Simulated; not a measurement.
**GaS/GaS (GaSe type multilayer): band gap by G0W0 on PBE**

Wanted: the fundamental gap of GaS/GaS (GaSe type multilayer) with a many-body correction, and what it costs.

Main program and level: unnamed code; PBE, then G0W0 on it, plane waves, PAW.

Most raw output is cut from this account.

**1. The structure**

The cell holds 8 atoms: 4 Ga and 4 S. Its edges and angles: a = 3.593 Å, b = 3.593 Å, c = 47.900 Å, α = 90.0°, β = 90.0°, γ = 120.0°. Regions: layer 1 (GaS), 4 atoms (2 Ga and 2 S); layer 2 (GaS), 4 atoms (2 Ga and 2 S). Vacuum lies along c.

The structure was relaxed with PBE-D3(BJ). The runs that relaxed it are not among those shown. The Coulomb interaction is cut off across the vacuum.

**2. Bands along the symmetry lines**

The cheap functional maps the bands first; the places of the edges decide which points the dearer methods must see.

This step: DFT, PBE, plane waves, PAW; PAW set soft_1.

Contents of input.yaml:

```yaml
crystal:
  lattice:
    - [3.592628867, 0.0, 0.0]
    - [-1.7963144335, 3.1113078652, 0.0]
    - [0.0, 0.0, 47.9]
  atoms:
    - { symbol: Ga, position: [0.3333333333, 0.6666666667, 0.444875124] }
    - { symbol: Ga, position: [0.3333333333, 0.6666666667, 0.393736938] }
    - { symbol: S, position: [0.6666666667, 0.3333333333, 0.467582251] }
    - { symbol: S, position: [0.6666666667, 0.3333333333, 0.3709468182] }
    - { symbol: Ga, position: [0.6666666667, 0.3333333333, 0.606263062] }
    - { symbol: Ga, position: [0.6666666667, 0.3333333333, 0.555124876] }
    - { symbol: S, position: [0.3333333333, 0.6666666667, 0.6290531818] }
    - { symbol: S, position: [0.3333333333, 0.6666666667, 0.532417749] }
  periodic: [true, true, false]
kpoints:
  mp_grid: { grid: [6, 6, 1] }
  band_path:
    path:
      - [0, 0, 0]
      - [0.5, 0, 0]
      - [0.3333333333333, 0.3333333333333, 0]
      - [0, 0, 0]
    npoints: 10
hamiltonian:
  xc: pbe
  pseudopotentials: { kind: paw, paw: { folder: soft_1 } }
scf:
  occupations: { method: fermi_dirac, width: 0.02 }
  n_extra_bands: 6
output:
  eigenvalues: true
  write_density: true
  write_potential: true
  elf: true
  volumetric_format: npy
```

Run with:

```
dft run input.yaml --threads 3 --pin off --max-ram 92160MiB --backend cuda --events-out ev --progress --plain --runs-dir out --devices 1 --max-vram 13GiB
```

Wall time 6.8 s (1 × NVIDIA H100 80GB HBM3 (shared by 6 runs) with 3 threads of AMD EPYC 7R13 (Zen 3), shared host); peak memory 1 GiB; 5.6 s of CPU time.

This step gave:

```yaml
filled_bands: 38
gap: 2.079 eV
valence_top_at: k = (0.100, 0.000, 0.000)
conduction_bottom_at: M
least_direct_gap: 2.196 eV
cell_height: 47.9 Å
thickness_between_outer_atoms: 12.36 Å
ionisation_potential_top_face: 5.947 eV
electron_affinity_top_face: 3.868 eV
```

The gap is indirect, with the least direct gap 0.12 eV higher.

Electronic bands along the path, in eV, zero at the top of the highest nominally filled band:

```tsv
point	band 35	band 36	band 37	band 38	band 39	band 40	band 41	band 42
Γ	-1.03	-1.03	-0.73	-0.03	2.17	2.54	3.27	3.38
halfway	-1.74	-1.68	-0.51	-0.30	2.80	3.00	3.22	3.26
M	-2.19	-2.05	-1.66	-1.40	2.08	2.24	2.37	2.62
halfway	-2.10	-1.93	-1.61	-1.39	2.65	2.66	3.04	3.34
K	-1.97	-1.97	-1.59	-1.59	2.28	2.54	3.56	3.56
halfway	-2.27	-2.17	-0.52	-0.43	3.37	3.49	3.62	3.72
Γ	-1.03	-1.03	-0.73	-0.03	2.17	2.54	3.27	3.38
```

Valence density in the ca plane at fractional y = 0.333, with atoms of S and Ga within 0.2 Å of it. It is the smooth field of the valence electrons, not physical close to the nuclei.

Values in units of 1e-1 e/Å³, 5 rows by 16 columns, each cell a mean:
```
0.0 0.0 0.0 0.0 0.0 0.1 1.6 7.7 5.2 0.9 0.8 4.8 7.9 1.9 0.5 2.6
0.0 0.0 0.0 0.0 0.0 0.1 3.4 7.7 7.2 0.7 0.7 6.8 7.6 3.9 0.4 4.1
0.0 0.0 0.0 0.0 0.0 0.1 1.7 8.1 5.4 0.8 0.8 5.0 8.3 2.0 0.5 2.6
0.0 0.0 0.0 0.0 0.0 0.0 0.3 1.7 2.4 1.4 1.3 2.4 1.8 0.4 1.0 3.3
0.0 0.0 0.0 0.0 0.0 0.0 0.3 1.5 2.3 1.4 1.3 2.3 1.6 0.4 1.1 3.4
```
Columns run along c (16.0 Å, from fractional 0.22 to 0.55 of the cell), rows up along a (3.6 Å). Atoms in or near the plane, at fractional coordinates: S at (0.47, 0.67), S at (0.37, 0.67).

ELF in the ca plane at fractional y = 0.333, with atoms of S and Ga within 0.2 Å of it. It is the smooth field of the valence electrons, not physical close to the nuclei.

Ten even steps from '0' (0.00) to '9' (0.93), each cell a mean:
```
00000000000000014688888642111236888873002444
00000000000000136899758852000258866997100122
00000000000000247998204762000257501898200111
00000000000000247999416862000258623898100112
00000000000000125799888752101247888985001232
00000000000000002467777532222234777751014565
00000000000000000011233222454322332100046777
00000000000000000000112223454322211000047777
00000000000000000134555322343223455420025777
```
Columns run along c (16.0 Å, from fractional 0.22 to 0.55 of the cell), rows up along a (3.6 Å). Atoms in or near the plane, at fractional coordinates: S at (0.47, 0.67), S at (0.37, 0.67).

**3. G0W0 on the 6×6×1 mesh**

G0W0 replaces the xc potential by the self-energy, built once from these orbitals. Only a window of levels is corrected, while the sums run over the empty bands that the input names. This step takes PAW set soft_1 files.

This step: G0W0 on PBE, plane waves, PAW; PAW set soft_1.

input.yaml, the sections that differ from step 2:

```yaml
kpoints:
  mp_grid: { grid: [6, 6, 1] }
scf:
  occupations: { method: fixed }
  convergence: { dr2_threshold: 1.0e-10 }
gw:
  n_empty_bands: 712
  ecut_chi: 70.0
  qp_bands: [v2, c2]
  qp_kpoints: band_edges
  screening: { model: contour_deformation }
# crystal, hamiltonian: as in step 2
# output: removed
```

Wall time 55 s (1 × NVIDIA H100 80GB HBM3 (shared by 6 runs) with 3 threads); peak memory 3 GiB.

This step gave:

* bands summed: 750
* plane waves in the screening matrix: 755
* q-points in the mesh: 36
* G0W0 gap on the mesh: 3.098 eV
* k of the valence top: 0, 0, 0
* k of the conduction bottom: 0, -0.5, 0
* starting gap on the mesh: 2.108 eV
* Z at the valence top: 0.7636
* Z at the conduction bottom: 0.7895
* least direct G0W0 gap on the computed points: 3.525 eV

The gap on the mesh goes from 2.11 eV to 3.10 eV, a correction of +0.99 eV. Between the two edge states, bare exchange in place of the xc potential would open the gap by 5.78 eV, and correlation takes back 4.79 eV. The start differs from the 2.08 eV found before because this mesh misses an edge.

Limits: finite bands, cutoff and mesh; coarse mesh for a sheet; no spin-orbit coupling. v1 is the top filled band, c1 the lowest empty one. Levels before and after the correction, in eV, zero at the valence-band top of each column:

```tsv
	conduction bottom	valence top
Kohn-Sham	2.11	0.00
G0W0	3.10	0.00
```

```tsv
	level	occupation	energy (eV)
Kohn-Sham	Γ v2	2	-0.704
Kohn-Sham	Γ v1	2	0.000
Kohn-Sham	Γ c1	0	2.196
Kohn-Sham	Γ c2	0	2.566
Kohn-Sham	(0 -0.5 0) v2	2	-1.632
Kohn-Sham	(0 -0.5 0) v1	2	-1.370
Kohn-Sham	(0 -0.5 0) c1	0	2.108
Kohn-Sham	(0 -0.5 0) c2	0	2.266
G0W0	Γ v2	2	-0.839
G0W0	Γ v1	2	0.000
G0W0	Γ c1	0	3.525
G0W0	Γ c2	0	3.957
G0W0	(0 -0.5 0) v2	2	-1.802
G0W0	(0 -0.5 0) v1	2	-1.508
G0W0	(0 -0.5 0) c1	0	3.098
G0W0	(0 -0.5 0) c2	0	3.484
```

The parts of the quasiparticle energy at the two band edges (eV; QP = start + Σx + Σc − Vxc):

```tsv
run	edge	start	Σx	Σc	Vxc	Z	QP
G0W0	valence top	-5.98	-16.83	1.49	-14.76	0.76	-6.55
G0W0	conduction bottom	-3.87	-8.21	-3.30	-11.92	0.79	-3.45
```

The mesh misses an edge: the PBE gap is 2.11 eV on it and 2.08 eV over path and its own mesh together. Taking the shift of +0.99 eV as rigid gives 3.07 eV for the zone.

**4. Spin-orbit coupling**

The many-body steps leave out spin-orbit coupling, so its effect is taken from a two-component run, with twice the bands.

This step: DFT, PBE with spin-orbit coupling, plane waves, PAW; PAW set soft_1.

Edit input.yaml of step 3 so:

```diff
@@ -17,13 +17,19 @@
   mp_grid: { grid: [6, 6, 1] }
+  band_path:
+    path:
+      - [0.0, 0.0, 0.0]
+      - [0.5, 0.0, 0.0]
+      - [0.3333333333, 0.3333333333, 0.0]
+      - [0.1, 0.0, 0.0]
+    npoints: 1
 hamiltonian:
   xc: pbe
-  pseudopotentials: { kind: paw, paw: { folder: soft_1 } }
+  pseudopotentials: { kind: paw_fr, paw: { folder: soft_1 } }
 scf:
   occupations: { method: fixed }
-  convergence: { dr2_threshold: 1.0e-10 }
-gw:
-  n_empty_bands: 712
-  ecut_chi: 70.0
-  qp_bands: [v2, c2]
-  qp_kpoints: band_edges
-  screening: { model: contour_deformation }
+  n_extra_bands: 12
+magnetization:
+  noncollinear: true
+  spin_orbit: true
+output:
+  eigenvalues: true
```

Elapsed: 14 s, on 1 × NVIDIA H100 80GB HBM3 (shared by 6 runs) with 3 threads; peak memory 1.1 GiB; 21 s of CPU time.

This step gave:

```yaml
gap: 2.078 eV
valence_top_at: k = (0.100, 0.000, 0.000)
conduction_bottom_at: M
least_direct_gap: 2.194 eV
cell_height: 47.9 Å
thickness_between_outer_atoms: 12.36 Å
ionisation_potential_top_face: 5.946 eV
electron_affinity_top_face: 3.867 eV
```

The gap is that of PBE.

With spin-orbit coupling the PBE gap goes from 2.079 eV to 2.078 eV, a change of −0.001 eV, read at the same corners and edge points and on the mesh. Added to the G0W0 gap, 3.070 eV (3.098 eV on the mesh, less 0.029 eV for edges off it), it gives 3.069 eV.

**5. Results**

```json
{"PBE gap": "2.08 eV, indirect", "G0W0 gap on the mesh": "3.10 eV, from k = Γ to k = (0.000, -0.500, 0.000)", "G0W0 gap over the zone (rigid shift)": "3.07 eV", "with the spin-orbit change": "3.07 eV", "GW settings": "6×6×1 mesh, 712 empty bands, screening to 70 eV, PAW set soft_1 files", "known limits": "not at the basis limit; coarse mesh for a sheet"}
```

In words: G0W0 changes the gap by +0.99 eV, from 2.11 eV to 3.10 eV on the mesh: the valence edge shifts by −0.58 eV and the conduction edge by +0.41 eV on the run's own scale; in a sheet such absolute shifts are far from their band limit. Z is 0.76 and 0.79 at the edges, as usual for well-defined quasiparticles. The GW step took 55 s, about 8.0 times the 6.8 s of the PBE step. The run is at finite bands, cutoff and mesh; with a second rung (322 bands and 38 eV gave 2.98 eV, 750 bands and 70 eV 3.10 eV), a line in one over the bands estimates the limit at 3.19 eV on this mesh. The mesh in the plane is coarse for a sheet; gap and any exciton binding can still move on denser ones.

[Paths, hosts, dates, memory and timing lines, banners, echoed tables and standing remarks are left out of the program output.]

[Logs are printed without paths, hosts, clocks, repeated set-up lines and the standing remarks that a program may print on its own settings, such as how far it seeks lower states.]

[Runs of the session that timed out or met a known fault of the program may be left out.]

[Cells called generated may have been cut or substituted from an entry of the Crystallography Open Database or the Materials Project.]

[Hosts, paths, dates, database ids (printed as entryN), source tags and the programs' standing remarks are cut or masked in the printed files.]
